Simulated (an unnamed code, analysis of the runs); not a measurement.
# A homologous series of junctions, from (CH2)2 chain with isocyanide ends, between Au (111) faces with adatoms, part 5 of 5

Aim: the decay constant of the conductance with molecular length.

unnamed code; DFT PBE, plane waves, PAW; relaxation of a junction, electrodes held but for their tips (the session's first sound run).

So far, conductance of the junction (G₀): step 3 (the open system, 84 atoms, molecule alkane C2, isocyanide …) 0.00110; step 6 (90 atoms, molecule alkane C4, isocyanide ends, units 4) 1.3e-4; step 9 (96 atoms, molecule alkane C6, isocyanide ends, units 6) 2.3e-5.

**11. Relaxing the junction, 102 atoms, molecule alkane C8, isocyanide ends, units 8**

This step: DFT PBE, plane waves, PAW; relaxation of a junction, electrodes held but for their tips (unnamed code).

System of this step: (CH2)8 chain with isocyanide ends, between Au (111) faces with adatoms. The cell holds 102 atoms: 74 Au, 10 C, 2 N and 16 H. Its edges and angles: a = 8.825 Å, b = 8.825 Å, c = 37.916 Å, α = 90.0°, β = 90.0°, γ = 60.0°. Electrodes: Au (111) 3x3 face with an adatom; the apex atoms were set 16.637 Å apart; the free molecule is [C-]#[N+]CCCCCCCC[N+]#[C-]. Regions: lower lead, 37 atoms (37 Au); bridge, 28 atoms (10 C, 2 N and 16 H); upper lead, 37 atoms (37 Au). The structure is stacked along c, and the current runs across the ab planes.

The bridge and the electrodes' tips relax, while 72 atoms stay at the lead's spacing, so that the ends still repeat as a lead.

File input.yaml:

```yaml
crystal:
  lattice:
    - [8.8246926292, 0.0, 0.0]
    - [4.4123463146, 7.6424079975, 0.0]
    - [0.0, 0.0, 37.9163558952]
  atoms:
    - { symbol: Au, position: [0.722222222, 0.722222222, 0.0] }
    - { symbol: Au, position: [0.722222222, 0.055555556, 0.0] }
    - { symbol: Au, position: [0.722222222, 0.388888889, 0.0] }
    - { symbol: Au, position: [0.055555556, 0.722222222, 0.0] }
    - { symbol: Au, position: [0.055555556, 0.055555556, 0.0] }
    - { symbol: Au, position: [0.055555556, 0.388888889, 0.0] }
    - { symbol: Au, position: [0.388888889, 0.722222222, 0.0] }
    - { symbol: Au, position: [0.388888889, 0.055555556, 0.0] }
    - { symbol: Au, position: [0.388888889, 0.388888889, 0.0] }
    - { symbol: Au, position: [0.833333333, 0.833333333, 0.063344092] }
    - { symbol: Au, position: [0.833333333, 0.166666667, 0.063344092] }
    - { symbol: Au, position: [0.833333333, 0.5, 0.063344092] }
    - { symbol: Au, position: [0.166666667, 0.833333333, 0.063344092] }
    - { symbol: Au, position: [0.166666667, 0.166666667, 0.063344092] }
    - { symbol: Au, position: [0.166666667, 0.5, 0.063344092] }
    - { symbol: Au, position: [0.5, 0.833333333, 0.063344092] }
    - { symbol: Au, position: [0.5, 0.166666667, 0.063344092] }
    - { symbol: Au, position: [0.5, 0.5, 0.063344092] }
    - { symbol: Au, position: [0.944444444, 0.944444444, 0.126688183] }
    - { symbol: Au, position: [0.944444444, 0.277777778, 0.126688183] }
    - { symbol: Au, position: [0.944444444, 0.611111111, 0.126688183] }
    - { symbol: Au, position: [0.277777778, 0.944444444, 0.126688183] }
    - { symbol: Au, position: [0.277777778, 0.277777778, 0.126688183] }
    - { symbol: Au, position: [0.277777778, 0.611111111, 0.126688183] }
    - { symbol: Au, position: [0.611111111, 0.944444444, 0.126688183] }
    - { symbol: Au, position: [0.611111111, 0.277777778, 0.126688183] }
    - { symbol: Au, position: [0.611111111, 0.611111111, 0.126688183] }
    - { symbol: Au, position: [0.055555556, 0.055555556, 0.190032275] }
    - { symbol: Au, position: [0.055555556, 0.388888889, 0.190032275] }
    - { symbol: Au, position: [0.055555556, 0.722222222, 0.190032275] }
[... 7 lines left out ...]
    - { symbol: C, position: [0.540948965, 0.455368826, 0.301681118] }
    - { symbol: "N", position: [0.564520869, 0.42967729, 0.332039758] }
    - { symbol: C, position: [0.595020685, 0.39757321, 0.369119242] }
    - { symbol: C, position: [0.421470916, 0.478371708, 0.388958046] }
    - { symbol: C, position: [0.441667394, 0.436420771, 0.428450495] }
    - { symbol: C, position: [0.530693547, 0.521122892, 0.448559025] }
    - { symbol: C, position: [0.551815502, 0.478879319, 0.488096818] }
    - { symbol: C, position: [0.378087562, 0.563582821, 0.508205466] }
    - { symbol: C, position: [0.399842293, 0.521631006, 0.547697871] }
    - { symbol: C, position: [0.492595423, 0.602427419, 0.567536721] }
    - { symbol: "N", position: [0.494199272, 0.57032317, 0.604616191] }
    - { symbol: C, position: [0.496318496, 0.544631466, 0.634974816] }
    - { symbol: H, position: [0.669934667, 0.255897298, 0.373426395] }
    - { symbol: H, position: [0.674972768, 0.45324783, 0.377960548] }
    - { symbol: H, position: [0.349815174, 0.62058214, 0.385026467] }
    - { symbol: H, position: [0.33989815, 0.429591106, 0.377426252] }
    - { symbol: H, position: [0.310532775, 0.48284904, 0.439234486] }
    - { symbol: H, position: [0.515247998, 0.294189545, 0.432233056] }
    - { symbol: H, position: [0.661660064, 0.4746424, 0.437654701] }
    - { symbol: H, position: [0.457145104, 0.663372742, 0.444801435] }
    - { symbol: H, position: [0.636302634, 0.525358655, 0.499001054] }
    - { symbol: H, position: [0.62051588, 0.336629489, 0.491854395] }
    - { symbol: H, position: [0.309438423, 0.705814072, 0.504423026] }
    - { symbol: H, position: [0.293379771, 0.51715633, 0.497421477] }
    - { symbol: H, position: [0.470395699, 0.379420502, 0.551629317] }
    - { symbol: H, position: [0.269488927, 0.570412632, 0.559229736] }
    - { symbol: H, position: [0.425835047, 0.744103315, 0.563229631] }
    - { symbol: H, position: [0.628222289, 0.546751323, 0.558695409] }
[... 29 lines left out ...]
    - { symbol: Au, position: [0.611111111, 0.944444444, 0.936655908] }
    - { symbol: Au, position: [0.611111111, 0.277777778, 0.936655908] }
    - { symbol: Au, position: [0.944444444, 0.611111111, 0.936655908] }
    - { symbol: Au, position: [0.944444444, 0.944444444, 0.936655908] }
    - { symbol: Au, position: [0.944444444, 0.277777778, 0.936655908] }
    - { symbol: Au, position: [0.277777778, 0.611111111, 0.936655908] }
    - { symbol: Au, position: [0.277777778, 0.944444444, 0.936655908] }
    - { symbol: Au, position: [0.277777778, 0.277777778, 0.936655908] }
kpoints:
  mp_grid: { grid: [2, 2, 1] }
scf:
  occupations: { method: fermi_dirac, width: 0.1 }
hamiltonian:
  xc: pbe
relax:
  constraints:
    - { sites: [0, 1, 2, 3, 4, 5, 6, 7, 8, 9, 10, 11, 12, 13, 14, 15, 16, 17, 18, 19, 20, 21, 22, 23, 24, 25, 26, 27, 28, 29, 30, 31, 32, 33, 34, 35, 66, 67, 68, 69, 70, 71, 72, 73, 74, 75, 76, 77, 78, 79, 80, 81, 82, 83, 84, 85, 86, 87, 88, 89, 90, 91, 92, 93, 94, 95, 96, 97, 98, 99, 100, 101] }
  f_tol: 0.05
  max_steps: 35
```

Command:

```
> dft run input.yaml --threads 16 --pin off --max-ram 61440MiB --backend cuda --events-out ev --progress --plain --runs-dir out --max-vram 78GiB
```

Numbers of over 12 decimals in the logs are rounded to 6 here.

Output:

```text
[...]
SCF 1 converged in 8 iterations: F = -976574.352268 eV  dr2 = 1.22e-5
[...]
relax step   1: F+E_penalty+E_count = -976574.35226825 eV  Δ(F+E_penalty+E_count) = +0.000e0 eV  max|allowed force component| = 1.177e0 eV/Å  Δτ_max = 0.0000 Å  (8 SCF iters, dr2 threshold 6.25e-5 eV, accepted)
[...]
- { symbol: Au, position: [0.277778, 0.611111, 0.746624] }
    - { symbol: Au, position: [0.277778, 0.944444, 0.746624] }
    - { symbol: Au, position: [0.611111, 0.277778, 0.746624] }
    - { symbol: Au, position: [0.611111111, 0.611111, 0.746624] }
    - { symbol: Au, position: [0.611111, 0.944444, 0.746624] }
    - { symbol: Au, position: [0.944444, 0.277778, 0.746624] }
[...]
- { symbol: Au, position: [0.944444, 0.277778, 0.936656] }
    - { symbol: Au, position: [0.277778, 0.611111, 0.936656] }
    - { symbol: Au, position: [0.277778, 0.944444, 0.936656] }
    - { symbol: Au, position: [0.277778, 0.277778, 0.936656] }
[key lines of the parts left out:]
SCF converged after 7 iterations
```

Wall time 13 s (1 × NVIDIA GB200 with 16 threads of Arm Neoverse V2, shared host); peak memory 2 GiB.

Relaxation path:

| step | energy less that of the first step (eV) | largest force component (eV/Å) |
| --- | --- | --- |
| 1 | 0.0000 | 1.1770 |
| 2 | -0.1099 | 0.6144 |
| 3 | -0.1461 | 0.1391 |
| 4 | -0.0883 | 1.0760 |
| 5 | -0.1527 | 0.1344 |
| 6 | -0.1562 | 0.0110 |

Relaxation step 4 was tried and not accepted.

The atoms that moved most (Å):

| atom | dx | dy | dz | length |
| --- | --- | --- | --- | --- |
| C49 | -0.072 | -0.170 | 0.079 | 0.201 |
| C38 | -0.072 | 0.170 | -0.079 | 0.201 |
| N48 | -0.060 | -0.165 | 0.075 | 0.191 |
| N39 | -0.060 | 0.165 | -0.075 | 0.191 |
| H64 | -0.059 | -0.106 | 0.146 | 0.190 |
| H50 | -0.059 | 0.106 | -0.146 | 0.190 |
| C47 | -0.057 | -0.119 | 0.098 | 0.165 |
| C40 | -0.057 | 0.119 | -0.098 | 0.165 |

The largest force component on a free atom ends at 0.011 eV/Å, under the limit of 0.05. The apex atoms end 16.69 Å apart, and their nearest bridge atoms lie at 1.96 Å (Au–C) and 1.96 Å (Au–C).

**12. The open system, 102 atoms, molecule alkane C8, isocyanide ends, units 8**

This step: DFT PBE, plane waves, PAW; transmission of a junction between electrodes (unnamed code).

The transmission is computed for this geometry in the same way.

File input.yaml:

```yaml
crystal:
  lattice:
    - [8.8246926292, 0.0, 0.0]
    - [4.4123463146, 7.6424079975, 0.0]
    - [0.0, 0.0, 37.9163558952]
  atoms:
    - { symbol: Au, position: [0.722222222, 0.722222222, 2.5e-09] }
    - { symbol: Au, position: [0.722222222, 0.055555556, 2.5e-09] }
    - { symbol: Au, position: [0.722222222, 0.388888889, 2.5e-09] }
    - { symbol: Au, position: [0.055555556, 0.722222222, 2.5e-09] }
    - { symbol: Au, position: [0.0555555555, 0.055555556, 2.5e-09] }
    - { symbol: Au, position: [0.0555555555, 0.388888889, 2.5e-09] }
    - { symbol: Au, position: [0.388888889, 0.722222222, 2.5e-09] }
    - { symbol: Au, position: [0.3888888885, 0.055555556, 2.5e-09] }
    - { symbol: Au, position: [0.388888889, 0.388888889, 2.5e-09] }
    - { symbol: Au, position: [0.8333333335, 0.833333333, 0.063344094] }
    - { symbol: Au, position: [0.833333333, 0.166666667, 0.063344094] }
    - { symbol: Au, position: [0.833333333, 0.5, 0.063344094] }
    - { symbol: Au, position: [0.166666667, 0.833333333, 0.063344094] }
    - { symbol: Au, position: [0.1666666665, 0.166666667, 0.063344094] }
    - { symbol: Au, position: [0.166666667, 0.5, 0.063344094] }
    - { symbol: Au, position: [0.5, 0.833333333, 0.063344094] }
    - { symbol: Au, position: [0.5, 0.166666667, 0.063344094] }
    - { symbol: Au, position: [0.5, 0.5, 0.063344094] }
    - { symbol: Au, position: [0.9444444445, 0.944444444, 0.1266881855] }
    - { symbol: Au, position: [0.944444444, 0.277777778, 0.1266881855] }
    - { symbol: Au, position: [0.9444444445, 0.611111111, 0.1266881855] }
    - { symbol: Au, position: [0.277777778, 0.944444444, 0.1266881855] }
    - { symbol: Au, position: [0.277777778, 0.277777778, 0.1266881855] }
    - { symbol: Au, position: [0.277777778, 0.611111111, 0.1266881855] }
    - { symbol: Au, position: [0.6111111115, 0.944444444, 0.1266881855] }
    - { symbol: Au, position: [0.611111111, 0.277777778, 0.1266881855] }
    - { symbol: Au, position: [0.611111111, 0.611111111, 0.1266881855] }
    - { symbol: Au, position: [0.0555555555, 0.055555556, 0.190032277] }
    - { symbol: Au, position: [0.0555555555, 0.388888889, 0.190032277] }
    - { symbol: Au, position: [0.055555556, 0.722222222, 0.190032277] }
[... 7 lines left out ...]
    - { symbol: C, position: [0.5216522619, 0.4775728704, 0.2995970224] }
    - { symbol: "N", position: [0.5470031948, 0.4512171744, 0.3300545879] }
    - { symbol: C, position: [0.5807550816, 0.4131733671, 0.3665247929] }
    - { symbol: C, position: [0.4113836643, 0.4894398308, 0.3882741297] }
    - { symbol: C, position: [0.4419482316, 0.4395133124, 0.4274665871] }
    - { symbol: C, position: [0.5302845346, 0.5225232825, 0.4485561272] }
    - { symbol: C, position: [0.5528078171, 0.4774767175, 0.4880997859] }
    - { symbol: C, position: [0.381461544, 0.5604866876, 0.5091893259] }
    - { symbol: C, position: [0.400823495, 0.5105601692, 0.5483817834] }
    - { symbol: C, position: [0.4939284487, 0.5868266329, 0.5701311202] }
    - { symbol: "N", position: [0.4982203692, 0.5487828256, 0.6066013252] }
    - { symbol: C, position: [0.4992251323, 0.5224271296, 0.6370588907] }
    - { symbol: H, position: [0.6562459126, 0.2698269232, 0.3695815156] }
    - { symbol: H, position: [0.6648644443, 0.4647817346, 0.3754600894] }
    - { symbol: H, position: [0.3398527773, 0.632691326, 0.3853142194] }
    - { symbol: H, position: [0.3282863892, 0.4424388392, 0.376648016] }
    - { symbol: H, position: [0.3138757071, 0.4775950484, 0.4392623355] }
    - { symbol: H, position: [0.5200585296, 0.2957990422, 0.4299729018] }
    - { symbol: H, position: [0.6603069137, 0.4811103685, 0.4373065288] }
    - { symbol: H, position: [0.4541063525, 0.6659601549, 0.4453597856] }
    - { symbol: H, position: [0.6414172822, 0.5188896315, 0.4993493843] }
    - { symbol: H, position: [0.6200665074, 0.3340398451, 0.4912961275] }
    - { symbol: H, position: [0.3158575718, 0.7042009578, 0.5066830113] }
    - { symbol: H, position: [0.2914707556, 0.5224049516, 0.4973935776] }
    - { symbol: H, position: [0.4725441033, 0.367308674, 0.5513416937] }
    - { symbol: H, position: [0.2707252284, 0.5575611608, 0.5600078971] }
    - { symbol: H, position: [0.4260728358, 0.7301730768, 0.5670743975] }
    - { symbol: H, position: [0.6296461789, 0.5352182654, 0.5611958237] }
[... 29 lines left out ...]
    - { symbol: Au, position: [0.6111111115, 0.944444444, 0.9366559105] }
    - { symbol: Au, position: [0.611111111, 0.277777778, 0.9366559105] }
    - { symbol: Au, position: [0.9444444445, 0.611111111, 0.9366559105] }
    - { symbol: Au, position: [0.9444444445, 0.944444444, 0.9366559105] }
    - { symbol: Au, position: [0.944444444, 0.277777778, 0.9366559105] }
    - { symbol: Au, position: [0.277777778, 0.611111111, 0.9366559105] }
    - { symbol: Au, position: [0.277777778, 0.944444444, 0.9366559105] }
    - { symbol: Au, position: [0.277777778, 0.277777778, 0.9366559105] }
kpoints:
  mp_grid: { grid: [4, 4, 1] }
scf:
  occupations: { method: fermi_dirac, width: 0.1 }
hamiltonian:
  xc: pbe
output:
  transmission: { leads: [[93, 0]], e_range: [-0.7, 0.7], de: 0.035, kmesh: [4, 4] }
  dos: { projected: true, e_range: [-5, 4] }
  write_potential: true
  write_density: true
  volumetric_format: npy
```

Output:

```text
[...]
Crystal: 102 atoms, lattice volume = 2557.151 Å³
Basis set: ecut = 420 eV, 50029 PW (Γ)
Bands: 884, of which v1, the nominal top of the filled ones, is band 736 counted from 1 (735 counted from 0)
Symmetry: 2 space group operations
[...]
k-points: 7 of 16 (time reversal used)
[...]
transmission: 504 of 560 steps passed
[...]
SCF converged after 9 iterations
[...]
--- Transmission ---
  basis      : 595 plane waves across, 56 finite elements along
  points     : 10, standing for a mesh of 4 x 4
  on the GPU : 10 of these points
[...]
filled         : 0.9 meV under the level at which it is neutral
    channels       : 7.687500e0 a spin
[...]
junction   : crystal 0 to crystal 0, -0.50 to 35.01 Å
    transmission   : 6.589163e-7 a spin
[...]
resistance     : 1.3039e4 Ω µm² beyond half of each lead's own
```

Run time: 3.7 min. Hardware: 1 × NVIDIA GB200 with 16 threads; peak memory 18 GiB.

The conductance is 6.7e-7 G₀. The conductance is 0.029 times that of the last run that gave one. This chain holds gauche bonds, so it is not the stretched conformer. The lead's Hamiltonian steps by 21.5 meV, which the program lets pass, though it counts in the error estimate. The largest term of the program's error estimate is over 1000 %, from band edges of the leads and from resonances.

**13. Comparing the runs**

Times are for 1 × NVIDIA GB200 with 16 threads of Arm Neoverse V2, shared host. The runs compared:

| no. | molecule | units | transmission at the energy nearest the Fermi level, one spin | step of the lead's Hamiltonian (meV) | conductance of the junction (S/m²) | conductance of the junction (G₀) | added resistance times area (Ω um²) | time | memory (GiB) |
| --- | --- | --- | --- | --- | --- | --- | --- | --- | --- |
| 1 | alkane C2, isocyanide ends | 2 | 0.001088 | 21 | 1.26e11 | 0.001098 | 7.928 | 4 min | 18 |
| 2 | alkane C4, isocyanide ends | 4 | 1.30e-4 | 21.6 | 1.51e10 | 1.31e-4 | 66.21 | 3.2 min | 19 |
| 3 | alkane C6, isocyanide ends | 6 | 2.31e-5 | 21.9 | 2.68e9 | 2.33e-5 | 373.8 | 3.9 min | 19 |
| 4 | alkane C8, isocyanide ends | 8 | 6.59e-7 | 21.5 | 76695000 | 6.68e-7 | 13039 | 3.7 min | 18 |

The runs together. Transmission against energy, zero at the Fermi level:

| energy (eV) | alkane C2, isocyanide ends, 2 | alkane C4, isocyanide ends, 4 | alkane C6, isocyanide ends, 6 | alkane C8, isocyanide ends, 8 |
| --- | --- | --- | --- | --- |
| -0.700 | 3.2e-4 | 4.1e-5 | 5.9e-6 | 1.9e-7 |
| -0.630 | 3.5e-4 | 4.5e-5 | 6.5e-6 | 2.2e-7 |
| -0.595 | 3.7e-4 | 4.8e-5 | 6.8e-6 | 2.4e-7 |
| -0.525 | 4.3e-4 | 5.4e-5 | 7.6e-6 | 3.1e-7 |
| -0.490 | 4.8e-4 | 5.9e-5 | 8.1e-6 | 3.8e-7 |
| -0.420 | 6.3e-4 | 7.4e-5 | 9.9e-6 | 7.3e-7 |
| -0.350 | 5.8e-4 | 7.3e-5 | 1.0e-5 | 4.7e-7 |
| -0.315 | 5.8e-4 | 7.2e-5 | 1.1e-5 | 3.8e-7 |
| -0.245 | 6.4e-4 | 7.8e-5 | 1.3e-5 | 3.9e-7 |
| -0.210 | 6.8e-4 | 8.3e-5 | 1.4e-5 | 4.2e-7 |
| -0.140 | 7.9e-4 | 9.5e-5 | 1.6e-5 | 4.8e-7 |
| -0.070 | 9.2e-4 | 1.1e-4 | 1.9e-5 | 5.6e-7 |
| -0.035 | 0.00100 | 1.2e-4 | 2.1e-5 | 6.0e-7 |
| 0.000 | 0.00109 | 1.3e-4 | 2.3e-5 | 6.6e-7 |
| 0.035 | 0.00119 | 1.4e-4 | 2.5e-5 | 7.2e-7 |
| 0.070 | 0.0013 | 1.5e-4 | 2.8e-5 | 8.0e-7 |
| 0.140 | 0.00156 | 1.9e-4 | 3.4e-5 | 1.0e-6 |
| 0.210 | 0.00198 | 2.4e-4 | 4.3e-5 | 1.4e-6 |
| 0.245 | 0.00301 | 4.2e-4 | 5.5e-5 | 4.1e-6 |
| 0.280 | 0.00307 | 4.4e-4 | 5.9e-5 | 4.9e-6 |
| 0.315 | 0.00244 | 2.8e-4 | 5.5e-5 | 1.9e-6 |
| 0.350 | 0.00235 | 2.5e-4 | 5.7e-5 | 1.1e-6 |
| 0.420 | 0.00273 | 2.8e-4 | 7.1e-5 | 1.1e-6 |
| 0.490 | 0.00339 | 3.4e-4 | 9.0e-5 | 1.4e-6 |
| 0.525 | 0.00383 | 3.9e-4 | 1.0e-4 | 1.5e-6 |
| 0.595 | 0.00487 | 4.9e-4 | 1.3e-4 | 2.0e-6 |
| 0.630 | 0.00553 | 5.5e-4 | 1.5e-4 | 2.4e-6 |
| 0.700 | 0.00722 | 7.1e-4 | 2.1e-4 | 3.6e-6 |

**14. Landauer integrals, 102 atoms**

This step: Landauer integrals over the computed T(E), interpolated linearly between its energies (analysis of the runs above).

The thermopower is -19.9 μV/K. The Lorenz ratio is 1.04, where the Wiedemann-Franz law gives 1. These values rest on a semilocal level alignment and on the mesh across the current. Moving the level by up to 0.1 eV either way gives -35 to -16 μV/K.

**15. What came out**

| Quantity | Value |
| --- | --- |
| conductance, (CH2)2 chain with isocyanide ends | 0.00110 G₀ (one error term of 51 %, so a rough value at best) |
| thermopower, (CH2)2 chain with isocyanide ends | -18.1 μV/K (rough, as the conductance is) |
| conductance, (CH2)4 chain with isocyanide ends | 1.3e-4 G₀ (one error term of 159 %, so a rough value at best) |
| thermopower, (CH2)4 chain with isocyanide ends | -17.9 μV/K (rough, as the conductance is) |
| conductance, (CH2)6 chain with isocyanide ends | 2.3e-5 G₀ (one error term of 820 %, so a rough value at best) |
| thermopower, (CH2)6 chain with isocyanide ends | -19.8 μV/K (rough, as the conductance is) |
| conductance, (CH2)8 chain with isocyanide ends | 6.7e-7 G₀ (one error term of 27882 %, so a rough value at best) |
| thermopower, (CH2)8 chain with isocyanide ends | -19.9 μV/K (rough, as the conductance is) |

In words: Semilocal functionals put a molecule's frontier levels too near the Fermi level, so conductances off resonance usually come out too high. The mesh of 4 × 4 points across the current is coarse: where the lead's channel count steps, T(E) can show bumps that belong to the mesh. Transport is coherent and elastic here: the atoms are frozen, so scattering by vibrations plays no part. The (CH2)8 chain with isocyanide ends is not all-trans: 3 backbone bonds are gauche, so it is another conformer than a stretched chain, and no decay constant is fitted. Spin-orbit coupling is left out, which matters for the bands of heavy atoms. One term of the program's error estimate for a conductance, of a junction or of the perfect wire, exceeds 1000 % in this session.

[Logs are printed without paths, hosts, clocks, repeated set-up lines and the standing remarks that a program may print on its own settings, such as how far it seeks lower states.]

[Hosts, paths, dates, database ids (printed as entryN), source tags and the programs' standing remarks are cut or masked in the printed files.]
